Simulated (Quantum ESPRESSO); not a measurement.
# BaZrO3 (Pm-3m): zone-centre phonons, part 2 of 4

Aim: the zone-centre modes of BaZrO3 (Pm-3m).

Quantum ESPRESSO 7.5; DFT LDA, scalar-relativistic, plane waves, PseudoDojo norm-conserving pseudopotentials.

So far. Step 2 (A probe with smearing): A gap of 3.1 eV opens on this mesh, so the crystal is taken as an insulator; the start stands at -4.9 GPa. Step 4 (Self-consistent run for the response): The cell stands at 0.001 GPa, close enough for phonons.

### Step 5. Linear response at Γ

At q = 0 one unit cell holds all displacements; symmetry groups them into irreducible representations that are solved one by one. The response to a field gives ε∞ and the Born charges, which polar modes need.

File ph.in:

```
phonons
&INPUTPH
  prefix = 'x'
  outdir = './tmp'
  fildyn = 'g.dyn'
  tr2_ph = 1.0d-18
  epsil  = .true.
/
0.000000000000 0.000000000000 0.000000000000
```

Launch:

```
$ OMP_NUM_THREADS=1 mpirun -n 4 ph.x -nk 4 -in ph.in > ph.out
```

Log:

```text
[banners, grids, parts of the stress and lines that vanish by symmetry left out]
[banner, memory and clock lines left out]
Program PHONON v.7.5

     ./tmp/x.save/

     IMPORTANT: XC functional enforced from input :
     Exchange-correlation= PW
                           (   1   4   0   0   0   0   0)
     Any further DFT definition will be discarded
     Please, verify this is what you really want

     G-vector sticks info

     Reading collected, re-writing distributed wavefunctions in ./tmp/

     Number and degeneracy of irreps per q-point
       N         xq(1)         xq(2)         xq(3)   N irreps
       1   0.000000000   0.000000000   0.000000000       5
        3   3   3   3   3

     Calculation of q =    0.0000000   0.0000000   0.0000000

     phonons

     bravais-lattice index     =            1
     lattice parameter (alat)  =       7.8417  a.u.
     unit-cell volume          =     482.2053 (a.u.)^3
     number of atoms/cell      =            5
     number of atomic types    =            3
     kinetic-energy cut-off    =      92.0000  Ry
     charge density cut-off    =     368.0000  Ry
     convergence threshold     =      1.0E-18
     beta                      =       0.7000
     number of iterations used =            4
     Exchange-correlation= PW
                           (   1   4   0   0   0   0   0)

     celldm(1)=    7.84171  celldm(2)=    0.00000  celldm(3)=    0.00000
     celldm(4)=    0.00000  celldm(5)=    0.00000  celldm(6)=    0.00000

     crystal axes: (cart. coord. in units of alat)
               a(1) = (  1.0000  0.0000  0.0000 )
               a(2) = (  0.0000  1.0000  0.0000 )
               a(3) = (  0.0000  0.0000  1.0000 )

     reciprocal axes: (cart. coord. in units 2 pi/alat)
               b(1) = (  1.0000  0.0000  0.0000 )
               b(2) = (  0.0000  1.0000  0.0000 )
               b(3) = (  0.0000  0.0000  1.0000 )

     Atoms inside the unit cell:

     Cartesian axes

     site n.  atom      mass           positions (alat units)
        1  Ba    137.3270   tau(    1) = (    0.00000    0.00000    0.00000  )
        2  Zr     91.2240   tau(    2) = (    0.50000    0.50000    0.50000  )
        3  O      15.9990   tau(    3) = (    0.00000    0.50000    0.50000  )
        4  O      15.9990   tau(    4) = (    0.50000    0.00000    0.50000  )
        5  O      15.9990   tau(    5) = (    0.50000    0.50000    0.00000  )

     Computing dynamical matrix for
                    q = (   0.0000000   0.0000000   0.0000000 )

     49 Sym.Ops. (with q -> -q+G )

     G cutoff =  573.2043  (  57555 G-vectors)     FFT grid: ( 48, 48, 48)
     number of k points=    20
                       cart. coord. in units 2pi/alat
        k(    1) = (   0.0000000   0.0000000   0.0000000), wk =   0.0092593
        k(    2) = (   0.0000000   0.0000000   0.1666667), wk =   0.0555556
        k(    3) = (   0.0000000   0.0000000   0.3333333), wk =   0.0555556
        [... further k-points left out ...]

     PseudoPot. # 1 for Ba read from file:
     ./pseudo/Ba.upf
     Pseudo is Norm-conserving + core correction, Zval = 10.0

     PseudoPot. # 2 for Zr read from file:
     ./pseudo/Zr.upf
     Pseudo is Norm-conserving + core correction, Zval = 12.0

     PseudoPot. # 3 for O  read from file:
     ./pseudo/O.upf
     Pseudo is Norm-conserving + core correction, Zval =  6.0

     Mode symmetry, O_h (m-3m)  point group:

     Electric field:
     Dielectric constant
     Born effective charges as d Force / d E

     Atomic displacements:
     There are    5 irreducible representations

     Representation     1      3 modes -  To be done

     Representation     2      3 modes -  To be done

     Representation     3      3 modes -  To be done

     Representation     4      3 modes -  To be done

     Representation     5      3 modes -  To be done

     Alpha used in Ewald sum =   2.8000

     Electric Fields Calculation

      iter #   1   av.it.:   7.8
      thresh= 1.000E-02 alpha_mix =  0.700 |ddv_scf|^2 =  2.766E-08

      [... iterations left out ...]
      iter #   9   av.it.:  14.5
      thresh= 1.702E-10 alpha_mix =  0.700 |ddv_scf|^2 =  1.198E-19

     End of electric fields calculation

          Dielectric constant in cartesian axis

          (       4.901888208       0.000000000       0.000000000 )
          (       0.000000000       4.901888208       0.000000000 )
          (       0.000000000       0.000000000       4.901888208 )

          Effective charges (d Force / dE) in cartesian axis without acoustic sum rule applied (asr)

           atom    1  Ba    Mean Z*:        2.73506
      Ex  (        2.73506        0.00000        0.00000 )
      Ey  (        0.00000        2.73506        0.00000 )
      Ez  (        0.00000        0.00000        2.73506 )
           atom    2  Zr    Mean Z*:        6.11430
      Ex  (        6.11430        0.00000        0.00000 )
      Ey  (        0.00000        6.11430        0.00000 )
      Ez  (        0.00000        0.00000        6.11430 )
           atom    3  O     Mean Z*:       -2.95300
      Ex  (       -4.80497        0.00000        0.00000 )
      Ey  (        0.00000       -2.02702        0.00000 )
      Ez  (        0.00000        0.00000       -2.02702 )
           atom    4  O     Mean Z*:       -2.95300
      Ex  (       -2.02702        0.00000        0.00000 )
      Ey  (        0.00000       -4.80497        0.00000 )
      Ez  (        0.00000        0.00000       -2.02702 )
           atom    5  O     Mean Z*:       -2.95300
      Ex  (       -2.02702        0.00000        0.00000 )
      Ey  (        0.00000       -2.02702        0.00000 )
      Ez  (        0.00000        0.00000       -4.80497 )

          Effective charges Sum: Mean:       -0.00965
             -0.00965        0.00000        0.00000
              0.00000       -0.00965        0.00000
              0.00000        0.00000       -0.00965

          Effective charges (d Force / dE) in cartesian axis with asr applied:
           atom    1  Ba    Mean Z*:        2.73699
      E*x (        2.73699        0.00000        0.00000 )
      E*y (        0.00000        2.73699        0.00000 )
      E*z (        0.00000        0.00000        2.73699 )
           atom    2  Zr    Mean Z*:        6.11623
      E*x (        6.11623        0.00000        0.00000 )
      E*y (        0.00000        6.11623        0.00000 )
      E*z (        0.00000        0.00000        6.11623 )
           atom    3  O     Mean Z*:       -2.95107
      E*x (       -4.80305        0.00000        0.00000 )
      E*y (        0.00000       -2.02509        0.00000 )
      E*z (        0.00000        0.00000       -2.02509 )
           atom    4  O     Mean Z*:       -2.95107
      E*x (       -2.02509        0.00000        0.00000 )
      E*y (        0.00000       -4.80305        0.00000 )
      E*z (        0.00000        0.00000       -2.02509 )
           atom    5  O     Mean Z*:       -2.95107
      E*x (       -2.02509        0.00000        0.00000 )
      E*y (        0.00000       -2.02509        0.00000 )
      E*z (        0.00000        0.00000       -4.80305 )

     Representation #   1 modes #   1   2   3

     Self-consistent Calculation

      iter #   1   av.it.:   7.6
      thresh= 1.000E-02 alpha_mix =  0.700 |ddv_scf|^2 =  4.700E-07

      [... iterations left out ...]
      iter #   8   av.it.:  14.6
      thresh= 1.644E-09 alpha_mix =  0.700 |ddv_scf|^2 =  9.213E-19

     End of self-consistent calculation

     Convergence has been achieved

     Representation #   2 modes #   4   5   6

     Self-consistent Calculation

      iter #   1   av.it.:   8.3
      thresh= 1.000E-02 alpha_mix =  0.700 |ddv_scf|^2 =  8.772E-07

      [... iterations left out ...]
      iter #   9   av.it.:  14.2
      thresh= 2.409E-10 alpha_mix =  0.700 |ddv_scf|^2 =  4.510E-20

     End of self-consistent calculation

     Convergence has been achieved

     Representation #   3 modes #   7   8   9

     Self-consistent Calculation

      iter #   1   av.it.:   6.6
      thresh= 1.000E-02 alpha_mix =  0.700 |ddv_scf|^2 =  2.353E-07

      [... iterations left out ...]
      iter #   9   av.it.:  14.1
      thresh= 1.229E-10 alpha_mix =  0.700 |ddv_scf|^2 =  2.274E-20

     End of self-consistent calculation

     Convergence has been achieved

     Representation #   4 modes #  10  11  12

     Self-consistent Calculation

      iter #   1   av.it.:   7.6
      thresh= 1.000E-02 alpha_mix =  0.700 |ddv_scf|^2 =  5.412E-07

      [... iterations left out ...]
      iter #   8   av.it.:  14.6
      thresh= 1.285E-09 alpha_mix =  0.700 |ddv_scf|^2 =  5.385E-19

     End of self-consistent calculation

     Convergence has been achieved

     Representation #   5 modes #  13  14  15

     Self-consistent Calculation

      iter #   1   av.it.:   7.3
      thresh= 1.000E-02 alpha_mix =  0.700 |ddv_scf|^2 =  1.866E-07

      [... iterations left out ...]
      iter #   7   av.it.:  15.0
      thresh= 1.816E-10 alpha_mix =  0.700 |ddv_scf|^2 =  6.752E-20

     End of self-consistent calculation

     Convergence has been achieved

     Number of q in the star =    1
     List of q in the star:
          1   0.000000000   0.000000000   0.000000000

          Dielectric constant in cartesian axis

          (       4.901888208       0.000000000       0.000000000 )
          (       0.000000000       4.901888208       0.000000000 )
          (       0.000000000       0.000000000       4.901888208 )

          Effective charges (d Force / dE) in cartesian axis without acoustic sum rule applied (asr)

           atom    1  Ba    Mean Z*:        2.73506
      Ex  (        2.73506        0.00000        0.00000 )
      Ey  (        0.00000        2.73506        0.00000 )
      Ez  (        0.00000        0.00000        2.73506 )
           atom    2  Zr    Mean Z*:        6.11430
      Ex  (        6.11430        0.00000        0.00000 )
      Ey  (        0.00000        6.11430        0.00000 )
      Ez  (        0.00000        0.00000        6.11430 )
           atom    3  O     Mean Z*:       -2.95300
      Ex  (       -4.80497        0.00000        0.00000 )
      Ey  (        0.00000       -2.02702        0.00000 )
      Ez  (        0.00000        0.00000       -2.02702 )
           atom    4  O     Mean Z*:       -2.95300
      Ex  (       -2.02702        0.00000        0.00000 )
      Ey  (        0.00000       -4.80497        0.00000 )
      Ez  (        0.00000        0.00000       -2.02702 )
           atom    5  O     Mean Z*:       -2.95300
      Ex  (       -2.02702        0.00000        0.00000 )
      Ey  (        0.00000       -2.02702        0.00000 )
      Ez  (        0.00000        0.00000       -4.80497 )

          Effective charges Sum: Mean:       -0.00965
             -0.00965        0.00000        0.00000
              0.00000       -0.00965        0.00000
              0.00000        0.00000       -0.00965

          Effective charges (d Force / dE) in cartesian axis with asr applied:
           atom    1  Ba    Mean Z*:        2.73699
      E*x (        2.73699        0.00000        0.00000 )
      E*y (        0.00000        2.73699        0.00000 )
      E*z (        0.00000        0.00000        2.73699 )
           atom    2  Zr    Mean Z*:        6.11623
      E*x (        6.11623        0.00000        0.00000 )
      E*y (        0.00000        6.11623        0.00000 )
      E*z (        0.00000        0.00000        6.11623 )
           atom    3  O     Mean Z*:       -2.95107
      E*x (       -4.80305        0.00000        0.00000 )
      E*y (        0.00000       -2.02509        0.00000 )
      E*z (        0.00000        0.00000       -2.02509 )
           atom    4  O     Mean Z*:       -2.95107
      E*x (       -2.02509        0.00000        0.00000 )
      E*y (        0.00000       -4.80305        0.00000 )
      E*z (        0.00000        0.00000       -2.02509 )
           atom    5  O     Mean Z*:       -2.95107
      E*x (       -2.02509        0.00000        0.00000 )
      E*y (        0.00000       -2.02509        0.00000 )
      E*z (        0.00000        0.00000       -4.80305 )

     Diagonalizing the dynamical matrix

     q = (    0.000000000   0.000000000   0.000000000 )

 **************************************************************************
     freq (    1) =      -0.060073 [THz] =      -2.003803 [cm-1]
     freq (    2) =      -0.060073 [THz] =      -2.003803 [cm-1]
     freq (    3) =      -0.060073 [THz] =      -2.003803 [cm-1]
     freq (    4) =       2.914294 [THz] =      97.210381 [cm-1]
     freq (    5) =       2.914294 [THz] =      97.210381 [cm-1]
     freq (    6) =       2.914294 [THz] =      97.210381 [cm-1]
     freq (    7) =       5.164303 [THz] =     172.262622 [cm-1]
     freq (    8) =       5.164303 [THz] =     172.262622 [cm-1]
     freq (    9) =       5.164303 [THz] =     172.262622 [cm-1]
     freq (   10) =       5.815397 [THz] =     193.980770 [cm-1]
     freq (   11) =       5.815397 [THz] =     193.980770 [cm-1]
     freq (   12) =       5.815397 [THz] =     193.980770 [cm-1]
     freq (   13) =      15.723727 [THz] =     524.487087 [cm-1]
     freq (   14) =      15.723727 [THz] =     524.487087 [cm-1]
     freq (   15) =      15.723727 [THz] =     524.487087 [cm-1]
 **************************************************************************

     Mode symmetry, O_h (m-3m)  point group:

     freq (   1-   3) =         -2.0  [cm-1]   --> T_1u G_15  G_4- I
     freq (   4-   6) =         97.2  [cm-1]   --> T_1u G_15  G_4- I
     freq (   7-   9) =        172.3  [cm-1]   --> T_2u G_25  G_5-
     freq (  10-  12) =        194.0  [cm-1]   --> T_1u G_15  G_4- I
     freq (  13-  15) =        524.5  [cm-1]   --> T_1u G_15  G_4- I
```

Wall time 4.8 min (4 MPI ranks of AMD EPYC 9B45 (Zen 5), shared host); 19 min of CPU time.

Numbers from this step:

```yaml
miss_of_the_charge_sum_rule: 0.009650 e
largest_acoustic_frequency_at_the_zone_centre_before_the_sum_rule: -2 cm⁻¹
highest_optical_zone_centre_mode_no_lo_to_term: 524.5 cm⁻¹
lowest_optical_zone_centre_mode: 97.21 cm⁻¹
mean_high_frequency_dielectric_constant: 4.902
largest_born_charge_in_size_third_of_the_trace: 6.114 e
```

Born charge (rows field, columns displacement), before the sum rule (e), principal values of the symmetric part by kind of site:

| atom | atoms with these values | low | middle | high | mean |
| --- | --- | --- | --- | --- | --- |
| Ba1 | 1 | 2.74 | 2.74 | 2.74 | 2.74 |
| Zr2 | 1 | 6.11 | 6.11 | 6.11 | 6.11 |
| O3 | 3 | -4.80 | -2.03 | -2.03 | -2.95 |

In full for Ba1:

```
2.74 0.00 0.00
0.00 2.74 0.00
0.00 0.00 2.74
```

High-frequency dielectric tensor:

```
4.90 0.00 0.00
0.00 4.90 0.00
0.00 0.00 4.90
```

The acoustic modes at Γ come out as far as 2.0 cm⁻¹ from zero, where they should vanish, a small numerical error; the Born charges miss their sum rule by 0.0096 e, which is good.

### Step 6. Modes with the sum rule

A rigid shift of the crystal must cost nothing, but grids and finite bases break this; the acoustic sum rule is imposed before the matrix is diagonalised again. With Born charges the intensities follow, and the static dielectric tensor.

File dynmat.in:

```
&INPUT
  fildyn = 'g.dyn'
  asr    = 'simple'
  fileig = 'dynmat.eig'
  lperm  = .true.
/
```

Launch:

```
$ dynmat.x -in dynmat.in > dynmat.out
```

Log:

```text
[banner, memory and clock lines left out]
Program DYNMAT v.7.5

     Reading Dynamical Matrix from file g.dyn
     ...Force constants read
     ...epsilon and Z* read
     A direction for q was not specified:TO-LO splitting will be absent

     Polarizability (A^3 units)
     multiply by 0.434664 for Clausius-Mossotti correction
        22.187091    0.000000    0.000000
         0.000000   22.187091    0.000000
         0.000000    0.000000   22.187091

     IR activities are in (D/A)^2/amu units

# mode   [cm-1]    [THz]      IR
    1     -0.00   -0.0000    0.0000
    2      0.00    0.0000    0.0000
    3      0.00    0.0000    0.0000
    4     97.29    2.9166   12.9343
    5     97.29    2.9166   12.9343
    6     97.29    2.9166   12.9343
    7    172.36    5.1673    0.0000
    8    172.36    5.1673    0.0000
    9    172.36    5.1673    0.0000
   10    194.01    5.8163   20.7020
   11    194.01    5.8163   20.7020
   12    194.01    5.8163   20.7020
   13    524.51   15.7244   22.1772
   14    524.51   15.7244   22.1772
   15    524.51   15.7244   22.1772

Electronic dielectric permittivity tensor (relative, adimensional)
         4.901888    0.000000    0.000000
         0.000000    4.901888    0.000000
         0.000000    0.000000    4.901888

 ... with zone-center polar mode contributions
        64.512522    0.000000    0.000000
         0.000000   64.512522    0.000000
         0.000000    0.000000   64.512522

[end of the log left out, with the tail of the file of modes that dynmat.x writes under the same name]
```

It took 0.56 s on 1 thread.

Numbers from this step:

```
lowest optical zone-centre mode : 97.29 cm⁻¹
mean static dielectric constant : 64.51
```

Unit eigenvectors of the mass-weighted matrix after the sum rule; no LO-TO term. Modes at Γ, with each element's share of the kinetic energy:

| mode | frequency (cm⁻¹) | symmetry | Ba % | Zr % | O % |
| --- | --- | --- | --- | --- | --- |
| 1 | 0.0 | acoustic | 50 | 33 | 17 |
| 2 | 0.0 | acoustic | 50 | 33 | 17 |
| 3 | 0.0 | acoustic | 50 | 33 | 17 |
| 4 | 97.3 | T1u | 42 | 9 | 49 |
| 5 | 97.3 | T1u | 42 | 9 | 49 |
| 6 | 97.3 | T1u | 42 | 9 | 49 |
| 7 | 172.4 | T2u | 0 | 0 | 100 |
| 8 | 172.4 | T2u | 0 | 0 | 100 |
| 9 | 172.4 | T2u | 0 | 0 | 100 |
| 10 | 194.0 | T1u | 8 | 56 | 36 |
| 11 | 194.0 | T1u | 8 | 56 | 36 |
| 12 | 194.0 | T1u | 8 | 56 | 36 |
| 13 | 524.5 | T1u | 0 | 2 | 97 |
| 14 | 524.5 | T1u | 0 | 2 | 97 |
| 15 | 524.5 | T1u | 0 | 2 | 97 |

Displacements in mode 5 (97.3 cm⁻¹), the largest set to 1:
```
Ba1  0.48  0.08  0.00
Zr2 -0.27 -0.05  0.00
O3  -0.58 -0.17  0.00
O4  -1.00 -0.10  0.00
O5  -1.00 -0.17  0.00
```

Displacements in mode 13 (524.5 cm⁻¹), the largest set to 1:
```
Ba1 -0.01  0.00  0.00
Zr2 -0.07  0.00  0.00
O3   1.00  0.00  0.00
O4  -0.26 -0.02  0.00
O5  -0.26  0.00  0.00
```

Degenerate modes summed, no LO-TO term. Infrared lines, with heights relative to the strongest:

| position (cm⁻¹) | lines merged | label | IR intensity, relative |
| --- | --- | --- | --- |
| 97 | 3 | T1u | 58 |
| 172 | 3 | T2u | 0.0 |
| 194 | 3 | T1u | 93 |
| 525 | 3 | T1u | 100 |

Static dielectric tensor (ions relaxed, fixed cell):

```
64.51  0.00  0.00
 0.00 64.51  0.00
 0.00  0.00 64.51
```

The rule moves no optical mode by more than 0.2 cm⁻¹.

### Step 7. The LO-TO splitting (1 0 0)

A longitudinal polar mode sets up a macroscopic field that stiffens it; the term hangs on the direction from which q goes to zero.

File dynmat.in:

```
&INPUT
  fildyn = 'g.dyn'
  asr    = 'simple'
  fileig = 'dynmat.eig'
  q(1)   = 1.0
  q(2)   = 0.0
  q(3)   = 0.0
/
```

Launch:

```
$ dynmat.x -in dynmat.in > dynmat.out
```

Log:

```text
[banner, memory and clock lines left out]
Program DYNMAT v.7.5

     Reading Dynamical Matrix from file g.dyn
     ...Force constants read
     ...epsilon and Z* read

     Polarizability (A^3 units)
     multiply by 0.434664 for Clausius-Mossotti correction
        22.187091    0.000000    0.000000
         0.000000   22.187091    0.000000
         0.000000    0.000000   22.187091

     IR activities are in (D/A)^2/amu units

# mode   [cm-1]    [THz]      IR
    1     -0.00   -0.0000    0.0000
    2     -0.00   -0.0000    0.0000
    3      0.00    0.0000    0.0000
    4     97.29    2.9166   12.9343
    5     97.29    2.9166   12.9343
    6    137.75    4.1297    0.1330
    7    172.36    5.1673    0.0000
    8    172.36    5.1673    0.0000
    9    172.36    5.1673    0.0000
   10    194.01    5.8163   20.7020
   11    194.01    5.8163   20.7020
   12    365.18   10.9479    6.4125
   13    524.51   15.7244   22.1772
   14    524.51   15.7244   22.1772
   15    713.96   21.4039   49.2679

[end of the log left out, with the tail of the file of modes that dynmat.x writes under the same name]
```

Elapsed: 0.55 s, on 1 thread.

Read from the output:

```
highest mode moved by the LO-TO term : 714.0 cm⁻¹
```

Zone-centre frequencies as printed; negative means imaginary. Modes:

| mode | frequency (cm⁻¹) |
| --- | --- |
| 1 | 0 |
| 2 | 0 |
| 3 | 0 |
| 4 | 97.29 |
| 5 | 97.29 |
| 6 | 137.8 |
| 7 | 172.4 |
| 8 | 172.4 |
| 9 | 172.4 |
| 10 | 194 |
| 11 | 194 |
| 12 | 365.2 |
| 13 | 524.5 |
| 14 | 524.5 |
| 15 | 714 |

The field moves 3 modes; the highest of them now lies at 714 cm⁻¹, where the highest that moved away lay at 524.

(Part 2 of 4 ends here.)

[Host names and launcher messages were left out of these logs when they were recorded.]

[Logs are printed without paths, hosts, clocks, repeated set-up lines and the standing remarks that a program may print on its own settings, such as how far it seeks lower states.]

[Hosts, paths, dates, database ids (printed as entryN), source tags and the programs' standing remarks are cut or masked in the printed files.]
